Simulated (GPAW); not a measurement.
Computed results, one entry a study.

```
Settings that the conductance of a Li chain with one S atom in line needs
1.0
     9.00000    0.00000    0.00000
     0.00000    9.00000    0.00000
     0.00000    0.00000   31.21200
Li S
10 1
Direct
  0.50000 0.50000 0.04726
  0.50000 0.50000 0.14177
  0.50000 0.50000 0.23629
  0.50000 0.50000 0.33080
  0.50000 0.50000 0.42532
  0.50000 0.50000 0.57468
  0.50000 0.50000 0.66920
  0.50000 0.50000 0.76371
  0.50000 0.50000 0.85823
  0.50000 0.50000 0.95274
  0.50000 0.50000 0.50000
# method: GPAW LCAO, PAW setups; Landauer transmission from Green's functions with principal layers (ASE), zero bias (and 1 further level or step)
# program: GPAW 26.7.0
# settings of one run: szp(dzp) basis, LDA, grid spacing 0.2 Å, smearing width 0.1 eV, energies (-2, 2, 0.05) eV, broadening 0.0001 eV, 1×1×3 SCF mesh, 13 k-points along the leads, period 8.85 Å, temperature 200 K, bias (0.1, 0.2, 0.5, 1, 1.5, 2) V
# cost: 16 runs, 7.3 min in all on 1 thread of Arm Neoverse V1, shared host (the runs of this entry)
# notes: The geometry was built from estimated bond lengths and not relaxed, so the numbers describe this model structure. The currents use the zero-bias T(E) throughout, which holds only while the bias is small against the distance to the nearest feature.
# conductance at the base settings: 0.00882 G₀
# range over the smearing (0.01 to 0.4 eV): 0.00637 to 0.0102 G₀
# range over the broadening (1.0e-6 to 0.05 eV): 0.00309 to 0.00883 G₀
# range over the k-points along the junction cell (1 to 6): 0.00882 to 0.00888 G₀
# range over the density threshold (1.0e-6 to 0.1): 0.00882 to 0.00882 G₀
```

[Logs are printed without paths, hosts, clocks, repeated set-up lines and the standing remarks that a program may print on its own settings, such as how far it seeks lower states.]

[Hosts, paths, dates, database ids (printed as entryN), source tags and the programs' standing remarks are cut or masked in the printed files.]
